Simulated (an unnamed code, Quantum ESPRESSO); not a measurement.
# Complex bands of MgSe, rock salt type, lattice constant set to 5.182 Å, part 2 of 3

Aim: how fast states decay in the gap of MgSe, rock salt type, lattice constant set to 5.182 Å.

Quantum ESPRESSO 7.5; plane-wave DFT, PBEsol, GBRV ultrasoft pseudopotentials; cross-check by the unnamed code with PAW datasets.

So far. Step 2 (SCF with pw.x): The run needed 8 iterations to bring the estimated error under 1e-09 Ry.

The structure was built from a prototype and need not be the compound's stable phase.

### Step 3. Complex bands with pwcond.x

Level of this step: complex band structure by pwcond; plane-wave DFT, PBEsol, GBRV ultrasoft pseudopotentials (Quantum ESPRESSO).

ikind = 0 solves one period of the crystal for all kz, real and complex, at each energy and k across. ewind and epsproj trim the two-dimensional plane-wave basis; nz1 sets the subslabs.

File cbs.in:

```
&inputcond
  outdir = './out'
  prefixl = 'scf'
  band_file = 'cbs'
  ikind = 0
  ewind = 4.0
  epsproj = 1e-05
  nz1 = 7
  energy0 = 6.9
  denergy = -0.23
/
4
  0.00000000 0.00000000 1.00000000
  0.50000000 0.00000000 1.00000000
  0.50000000 0.50000000 1.00000000
  0.25000000 0.00000000 1.00000000
40
```

On the command line:

```
$ OMP_NUM_THREADS=1 mpirun -n 2 pwcond.x -in cbs.in > cbs.out
```

What it wrote:

```text
[banner, memory and clock lines left out]
Program PWCOND v.7.5 starts

          URL

     ./out/scf.save/

     IMPORTANT: XC functional enforced from input :
     Exchange-correlation= PBESOL
                           (   1   4  10   8   0   0   0)
     Any further DFT definition will be discarded
     Please, verify this is what you really want

     Reading collected, re-writing distributed wavefunctions

===== INPUT FILE containing the left lead =====

     GEOMETRY:

     lattice parameter (alat)  =       6.9244  a.u.
     the volume                =     469.5251 (a.u.)^3
     the cross section         =      47.9471 (a.u.)^2
     l of the unit cell        =       1.4142 (alat)
     number of atoms/cell      =            4
     number of atomic types    =            2

     crystal axes: (cart. coord. in units of alat)
               a(1) = (  1.0000  0.0000  0.0000 )
               a(2) = (  0.0000  1.0000  0.0000 )
               a(3) = (  0.0000  0.0000  1.4142 )

   Cartesian axes

     site n.     atom                  positions (alat units)
          1        Mg     tau(  1)=(  0.0000  0.0000  1.4142  )
          2        Se     tau(  2)=(  0.5000  0.5000  1.4142  )
          3        Mg     tau(  3)=(  0.5000  0.5000  0.7071  )
          4        Se     tau(  4)=(  0.0000  0.0000  0.7071  )

     nr1s                      =           27
     nr2s                      =           27
     nr3s                      =           40
     nr1sx                     =           27
     nr2sx                     =           27
     nr3sx                     =           40
     nr1                       =           32
     nr2                       =           32
     nr3                       =           45
     nr1x                      =           32
     nr2x                      =           32
     nr3x                      =           45

 _______________________________
  Radii of nonlocal spheres:

     type       ibeta     ang. mom.          radius (alat units)
       Mg         1         0                    0.2187
       Mg         2         0                    0.2187
       Mg         3         0                    0.2187
       Mg         4         1                    0.2187
       Mg         5         1                    0.2187
       Mg         6         2                    0.2187
       Mg         7         2                    0.2187
       Se         1         0                    0.2611
       Se         2         0                    0.2611
       Se         3         1                    0.2611
       Se         4         1                    0.2611
       Se         5         2                    0.2611
       Se         6         2                    0.2611
----- General information -----

----- Complex band structure calculation -----

     nrx                       =           27
     nry                       =           27
     nz1                       =            7

     energy0               =         6.9E+00
     denergy               =        -2.3E-01
     nenergy               =         40
     ecut2d                =         4.0E+01
     ewind                 =         4.0E+00
     epsproj               =         1.0E-05

     number of k_|| points=    4
                       cryst. coord.
        k(    1) = (   0.0000000   0.0000000), wk =   0.2500000
        k(    2) = (   0.5000000   0.0000000), wk =   0.2500000
        k(    3) = (   0.5000000   0.5000000), wk =   0.2500000
        k(    4) = (   0.2500000   0.0000000), wk =   0.2500000
----- Information about left lead -----

     nocros                   =           37
     noins                    =           37
     norb                     =          111
     norbf                    =          111
     nrz                      =           40

      iorb      type   ibeta   ang. mom.   m       position (alat)
        1        1       1        0        1   taunew(   1)=(  0.0000  0.0000  0.0000)
        2        1       2        0        1   taunew(   2)=(  0.0000  0.0000  0.0000)
        3        1       3        0        1   taunew(   3)=(  0.0000  0.0000  0.0000)
        4        1       4        1        1   taunew(   4)=(  0.0000  0.0000  0.0000)
        5        1       4        1        2   taunew(   5)=(  0.0000  0.0000  0.0000)
        6        1       4        1        3   taunew(   6)=(  0.0000  0.0000  0.0000)
        7        1       5        1        1   taunew(   7)=(  0.0000  0.0000  0.0000)
        8        1       5        1        2   taunew(   8)=(  0.0000  0.0000  0.0000)
        9        1       5        1        3   taunew(   9)=(  0.0000  0.0000  0.0000)
       10        1       6        2        1   taunew(  10)=(  0.0000  0.0000  0.0000)
       11        1       6        2        2   taunew(  11)=(  0.0000  0.0000  0.0000)
       12        1       6        2        3   taunew(  12)=(  0.0000  0.0000  0.0000)
       13        1       6        2        4   taunew(  13)=(  0.0000  0.0000  0.0000)
       14        1       6        2        5   taunew(  14)=(  0.0000  0.0000  0.0000)
       15        1       7        2        1   taunew(  15)=(  0.0000  0.0000  0.0000)
       16        1       7        2        2   taunew(  16)=(  0.0000  0.0000  0.0000)
       17        1       7        2        3   taunew(  17)=(  0.0000  0.0000  0.0000)
       18        1       7        2        4   taunew(  18)=(  0.0000  0.0000  0.0000)
       19        1       7        2        5   taunew(  19)=(  0.0000  0.0000  0.0000)
       20        2       1        0        1   taunew(  20)=(  0.5000  0.5000  0.0000)
       21        2       2        0        1   taunew(  21)=(  0.5000  0.5000  0.0000)
       22        2       3        1        1   taunew(  22)=(  0.5000  0.5000  0.0000)
       23        2       3        1        2   taunew(  23)=(  0.5000  0.5000  0.0000)
       24        2       3        1        3   taunew(  24)=(  0.5000  0.5000  0.0000)
       25        2       4        1        1   taunew(  25)=(  0.5000  0.5000  0.0000)
       26        2       4        1        2   taunew(  26)=(  0.5000  0.5000  0.0000)
       27        2       4        1        3   taunew(  27)=(  0.5000  0.5000  0.0000)
       28        2       5        2        1   taunew(  28)=(  0.5000  0.5000  0.0000)
       29        2       5        2        2   taunew(  29)=(  0.5000  0.5000  0.0000)
       30        2       5        2        3   taunew(  30)=(  0.5000  0.5000  0.0000)
       31        2       5        2        4   taunew(  31)=(  0.5000  0.5000  0.0000)
       32        2       5        2        5   taunew(  32)=(  0.5000  0.5000  0.0000)
[...]
36        2       6        2        4   taunew(  36)=(  0.5000  0.5000  0.0000)
       37        2       6        2        5   taunew(  37)=(  0.5000  0.5000  0.0000)
       38        1       1        0        1   taunew(  38)=(  0.5000  0.5000  0.7071)
       39        1       2        0        1   taunew(  39)=(  0.5000  0.5000  0.7071)
       40        1       3        0        1   taunew(  40)=(  0.5000  0.5000  0.7071)
       41        1       4        1        1   taunew(  41)=(  0.5000  0.5000  0.7071)
       42        1       4        1        2   taunew(  42)=(  0.5000  0.5000  0.7071)
       43        1       4        1        3   taunew(  43)=(  0.5000  0.5000  0.7071)
       44        1       5        1        1   taunew(  44)=(  0.5000  0.5000  0.7071)
       45        1       5        1        2   taunew(  45)=(  0.5000  0.5000  0.7071)
       46        1       5        1        3   taunew(  46)=(  0.5000  0.5000  0.7071)
       47        1       6        2        1   taunew(  47)=(  0.5000  0.5000  0.7071)
       48        1       6        2        2   taunew(  48)=(  0.5000  0.5000  0.7071)
       49        1       6        2        3   taunew(  49)=(  0.5000  0.5000  0.7071)
       50        1       6        2        4   taunew(  50)=(  0.5000  0.5000  0.7071)
       51        1       6        2        5   taunew(  51)=(  0.5000  0.5000  0.7071)
       52        1       7        2        1   taunew(  52)=(  0.5000  0.5000  0.7071)
       53        1       7        2        2   taunew(  53)=(  0.5000  0.5000  0.7071)
       54        1       7        2        3   taunew(  54)=(  0.5000  0.5000  0.7071)
       55        1       7        2        4   taunew(  55)=(  0.5000  0.5000  0.7071)
       56        1       7        2        5   taunew(  56)=(  0.5000  0.5000  0.7071)
       57        2       1        0        1   taunew(  57)=(  0.0000  0.0000  0.7071)
       58        2       2        0        1   taunew(  58)=(  0.0000  0.0000  0.7071)
       59        2       3        1        1   taunew(  59)=(  0.0000  0.0000  0.7071)
       60        2       3        1        2   taunew(  60)=(  0.0000  0.0000  0.7071)
       61        2       3        1        3   taunew(  61)=(  0.0000  0.0000  0.7071)
       62        2       4        1        1   taunew(  62)=(  0.0000  0.0000  0.7071)
       63        2       4        1        2   taunew(  63)=(  0.0000  0.0000  0.7071)
       64        2       4        1        3   taunew(  64)=(  0.0000  0.0000  0.7071)
       65        2       5        2        1   taunew(  65)=(  0.0000  0.0000  0.7071)
       66        2       5        2        2   taunew(  66)=(  0.0000  0.0000  0.7071)
       67        2       5        2        3   taunew(  67)=(  0.0000  0.0000  0.7071)
       68        2       5        2        4   taunew(  68)=(  0.0000  0.0000  0.7071)
       69        2       5        2        5   taunew(  69)=(  0.0000  0.0000  0.7071)
       70        2       6        2        1   taunew(  70)=(  0.0000  0.0000  0.7071)
       71        2       6        2        2   taunew(  71)=(  0.0000  0.0000  0.7071)
       72        2       6        2        3   taunew(  72)=(  0.0000  0.0000  0.7071)
       73        2       6        2        4   taunew(  73)=(  0.0000  0.0000  0.7071)
       74        2       6        2        5   taunew(  74)=(  0.0000  0.0000  0.7071)
       75        1       1        0        1   taunew(  75)=(  0.0000  0.0000  1.4142)
       76        1       2        0        1   taunew(  76)=(  0.0000  0.0000  1.4142)
       77        1       3        0        1   taunew(  77)=(  0.0000  0.0000  1.4142)
       78        1       4        1        1   taunew(  78)=(  0.0000  0.0000  1.4142)
       79        1       4        1        2   taunew(  79)=(  0.0000  0.0000  1.4142)
       80        1       4        1        3   taunew(  80)=(  0.0000  0.0000  1.4142)
       81        1       5        1        1   taunew(  81)=(  0.0000  0.0000  1.4142)
       82        1       5        1        2   taunew(  82)=(  0.0000  0.0000  1.4142)
       83        1       5        1        3   taunew(  83)=(  0.0000  0.0000  1.4142)
       84        1       6        2        1   taunew(  84)=(  0.0000  0.0000  1.4142)
       85        1       6        2        2   taunew(  85)=(  0.0000  0.0000  1.4142)
       86        1       6        2        3   taunew(  86)=(  0.0000  0.0000  1.4142)
       87        1       6        2        4   taunew(  87)=(  0.0000  0.0000  1.4142)
       88        1       6        2        5   taunew(  88)=(  0.0000  0.0000  1.4142)
       89        1       7        2        1   taunew(  89)=(  0.0000  0.0000  1.4142)
       90        1       7        2        2   taunew(  90)=(  0.0000  0.0000  1.4142)
       91        1       7        2        3   taunew(  91)=(  0.0000  0.0000  1.4142)
       92        1       7        2        4   taunew(  92)=(  0.0000  0.0000  1.4142)
       93        1       7        2        5   taunew(  93)=(  0.0000  0.0000  1.4142)
       94        2       1        0        1   taunew(  94)=(  0.5000  0.5000  1.4142)
       95        2       2        0        1   taunew(  95)=(  0.5000  0.5000  1.4142)
       96        2       3        1        1   taunew(  96)=(  0.5000  0.5000  1.4142)
       97        2       3        1        2   taunew(  97)=(  0.5000  0.5000  1.4142)
       98        2       3        1        3   taunew(  98)=(  0.5000  0.5000  1.4142)
       99        2       4        1        1   taunew(  99)=(  0.5000  0.5000  1.4142)
      100        2       4        1        2   taunew( 100)=(  0.5000  0.5000  1.4142)
      101        2       4        1        3   taunew( 101)=(  0.5000  0.5000  1.4142)
      102        2       5        2        1   taunew( 102)=(  0.5000  0.5000  1.4142)
      103        2       5        2        2   taunew( 103)=(  0.5000  0.5000  1.4142)
      104        2       5        2        3   taunew( 104)=(  0.5000  0.5000  1.4142)
      105        2       5        2        4   taunew( 105)=(  0.5000  0.5000  1.4142)
      106        2       5        2        5   taunew( 106)=(  0.5000  0.5000  1.4142)
      107        2       6        2        1   taunew( 107)=(  0.5000  0.5000  1.4142)
      108        2       6        2        2   taunew( 108)=(  0.5000  0.5000  1.4142)
      109        2       6        2        3   taunew( 109)=(  0.5000  0.5000  1.4142)
      110        2       6        2        4   taunew( 110)=(  0.5000  0.5000  1.4142)
      111        2       6        2        5   taunew( 111)=(  0.5000  0.5000  1.4142)
 ngper, shell number =          145          23
 ngper, n2d =          145          82
---  E-Ef =    6.9000000  k =    0.0000000   0.0000000
---  ie =          1  ik =          1
 Nchannels of the left tip =            1
 Right moving states:
   k1(2pi/a)   k2(2pi/a)   E-Ef (eV)
  -0.1185334   0.0000000   6.9000000
 Left moving states:
   k1(2pi/a)   k2(2pi/a)   E-Ef (eV)
   0.1185334   0.0000000   6.9000000

---  E-Ef =    6.6700000  k =    0.0000000   0.0000000
---  ie =          2  ik =          1
 Nchannels of the left tip =            1
 Right moving states:
   k1(2pi/a)   k2(2pi/a)   E-Ef (eV)
  -0.1598156   0.0000000   6.6700000
 Left moving states:
   k1(2pi/a)   k2(2pi/a)   E-Ef (eV)
   0.1598156   0.0000000   6.6700000
[... further energies and points left out ...]
---  E-Ef =   -1.8400000  k =    0.2500000   0.0000000
---  ie =         39  ik =          4
 Nchannels of the left tip =            1
 Right moving states:
   k1(2pi/a)   k2(2pi/a)   E-Ef (eV)
   0.4072146   0.0000000  -1.8400000
 Left moving states:
   k1(2pi/a)   k2(2pi/a)   E-Ef (eV)
  -0.4072146   0.0000000  -1.8400000

---  E-Ef =   -2.0700000  k =    0.2500000   0.0000000
---  ie =         40  ik =          4
 Nchannels of the left tip =            1
 Right moving states:
   k1(2pi/a)   k2(2pi/a)   E-Ef (eV)
   0.3727668   0.0000000  -2.0700000
 Left moving states:
   k1(2pi/a)   k2(2pi/a)   E-Ef (eV)
  -0.3727667   0.0000000  -2.0700000

Note: The following floating-point exceptions are signalling: IEEE_UNDERFLOW_FLAG IEEE_DENORMAL
Note: The following floating-point exceptions are signalling: IEEE_UNDERFLOW_FLAG IEEE_DENORMAL
```

Numbers from this step:

```
peak of the smallest κ at the zone centre : 0.204 Å⁻¹
energy of the peak at the zone centre     : 1.61 eV
peak of the smallest κ at (1/2, 0)        : 0.276 Å⁻¹
peak of the smallest κ at (1/4, 0)        : 0.299 Å⁻¹
```

K across = (0, 0) in the cell's reciprocal vectors; values within 0.0025 1/Å of each other count once, columns are sorted by size at each energy, a dash where no further value was kept. Table of Im kz of the slowest decaying states by energy, zero at the highest filled level of the SCF mesh:

```tsv
energy (eV)	decay 1 (Å⁻¹)	decay 2 (Å⁻¹)	decay 3 (Å⁻¹)
-2.07	0.707	1.22	1.86
-1.61	0.668	1.16	1.83
-1.15	0.626	1.11	1.80
-0.69	0.581	1.05	1.76
-0.46	0.557	1.02	1.74
0.00	0.012	0.505	0.958
0.46	0.14	0.261	0.445
0.92	0.181	0.344	0.374
1.38	0.2	0.285	0.393
1.84	0.144	0.204	0.424
2.30	0.195	0.443	0.537
2.53	0.185	0.449	0.473
2.99	0.153	0.31	0.453
3.45	0.085	0.451	1.40
3.91	0.443	1.35	1.49
4.37	0.428	1.30	1.46
4.83	0.406	1.25	1.42
5.29	0.377	1.20	1.37
5.52	0.037	0.36	1.17
5.98	0.09	0.317	1.11
6.44	0.099	0.26	1.05
6.90	0.082	0.174	0.99
```

K across = (0, 0) in the cell's reciprocal vectors. Re kz of states that move upwards against energy, zero at the highest filled level of the SCF mesh:

```tsv
energy (eV)	channel 1 (Å⁻¹)	channel 2 (Å⁻¹)	channel 3 (Å⁻¹)
-2.07	-0.429	0.235	0.235
-1.61	-0.356	0.492	0.492
-1.15	-0.544	-0.544	-0.283
-0.69	-0.385	-0.385	-0.205
-0.46	-0.302	-0.302	-0.162
0.00	-	-	-
0.46	-	-	-
0.92	-	-	-
1.38	-	-	-
1.84	-	-	-
2.30	0.204	-	-
2.53	0.271	-	-
2.99	0.372	-	-
3.45	0.182	0.453	-
3.91	0.118	0.404	0.525
4.37	0.201	0.543	0.591
4.83	-0.557	-0.556	0.273
5.29	-0.480	-0.459	0.352
5.52	-0.413	-	-
5.98	-0.326	-	-
6.44	-0.239	-	-
6.90	-0.144	-	-
```

K across = (1/2, 0) in the cell's reciprocal vectors; values within 0.0025 1/Å of each other count once, columns are sorted by size at each energy, a dash where no further value was kept. Im kz of the slowest decaying states against energy, zero at the highest filled level of the SCF mesh:

```tsv
energy (eV)	decay 1 (Å⁻¹)	decay 2 (Å⁻¹)	decay 3 (Å⁻¹)
-2.07	0.957	1.23	2.21
-1.84	0.898	1.21	2.19
-1.38	0.741	1.16	2.16
-1.15	0.617	1.14	2.14
-0.92	0.352	1.12	2.12
-0.46	0.146	0.58	1.07
-0.23	0.183	0.653	1.05
0.00	0.21	0.694	1.02
0.46	0.247	0.736	0.971
0.69	0.259	0.745	0.945
0.92	0.267	0.749	0.919
1.38	0.276	0.747	0.864
1.61	0.276	0.742	0.836
1.84	0.274	0.734	0.807
2.30	0.261	0.713	0.746
2.53	0.25	0.7	0.714
2.99	0.217	0.647	0.669
3.22	0.193	0.61	0.65
3.45	0.161	0.571	0.631
3.91	0.483	0.585	1.73
4.14	0.432	0.56	1.71
4.37	0.371	0.532	1.69
4.83	0.158	0.468	1.65
5.06	0.108	0.431	1.63
5.29	0.134	0.388	1.61
5.75	0.091	0.279	1.57
5.98	0.199	1.54	2.18
6.21	0.017	1.52	2.17
6.67	0.184	1.48	2.16
6.90	0.207	1.45	2.15
```

K across = (1/2, 1/2) in the cell's reciprocal vectors; values within 0.0025 1/Å of each other count once, columns are sorted by size at each energy, a dash where no further value was kept. Table of Im kz of the slowest decaying states by energy, zero at the highest filled level of the SCF mesh:

```tsv
energy (eV)	decay 1 (Å⁻¹)	decay 2 (Å⁻¹)	decay 3 (Å⁻¹)
-2.07	0.116	0.13	2.17
-1.61	0.221	0.233	2.14
-1.15	0.272	2.11	2.26
-0.69	0.289	0.301	2.08
-0.46	0.291	0.309	2.06
0.00	0.284	0.319	2.04
0.46	0.266	0.318	2.01
0.92	0.234	0.31	1.98
1.38	0.185	0.293	1.95
1.84	0.097	0.267	1.92
2.30	0.23	1.89	2.04
2.53	0.207	1.87	2.02
2.99	0.139	1.84	1.99
3.45	1.81	1.96	2.16
3.91	1.78	1.93	2.13
4.37	1.75	1.89	2.05
4.83	1.71	1.86	1.95
5.29	0.061	1.68	1.82
5.52	0.086	1.67	1.81
5.98	0.107	1.63	1.76
6.44	0.109	1.60	1.69
6.90	0.093	1.56	1.63
```

K across = (1/4, 0) in the cell's reciprocal vectors; values within 0.0025 1/Å of each other count once, columns are sorted by size at each energy, a dash where no further value was kept. The Im kz of the slowest decaying states by energy, zero at the highest filled level of the SCF mesh:

```tsv
energy (eV)	decay 1 (Å⁻¹)	decay 2 (Å⁻¹)	decay 3 (Å⁻¹)
-2.07	0.113	0.337	0.978
-1.61	0.131	0.928	1.50
-1.15	0.083	0.877	1.45
-0.69	0.824	1.40	1.46
-0.46	0.797	1.37	1.44
0.00	0.18	0.191	0.74
0.46	0.239	0.372	0.681
0.92	0.273	0.468	0.618
1.38	0.292	0.534	0.548
1.84	0.299	0.469	0.585
2.30	0.296	0.375	0.632
2.53	0.291	0.318	0.658
2.99	0.144	0.272	0.767
3.45	0.241	0.735	0.969
3.91	0.189	0.698	0.897
4.37	0.077	0.655	0.818
4.83	0.061	0.606	0.728
5.29	0.113	0.55	0.624
5.52	0.059	0.111	0.518
5.98	0.053	0.086	0.404
6.44	0.059	0.355	0.663
6.90	0.183	0.223	0.579
```

(Part 2 of 3 ends here.)

[Logs are printed without paths, hosts, clocks, repeated set-up lines and the standing remarks that a program may print on its own settings, such as how far it seeks lower states.]

[Hosts, paths, dates, database ids (printed as entryN), source tags and the programs' standing remarks are cut or masked in the printed files.]

[Maps of the electrostatic potential energy from the unnamed code leave out the sawtooth potential of an applied field or a dipole correction, so their vacuum need not be flat; planar profiles and work functions include it.]
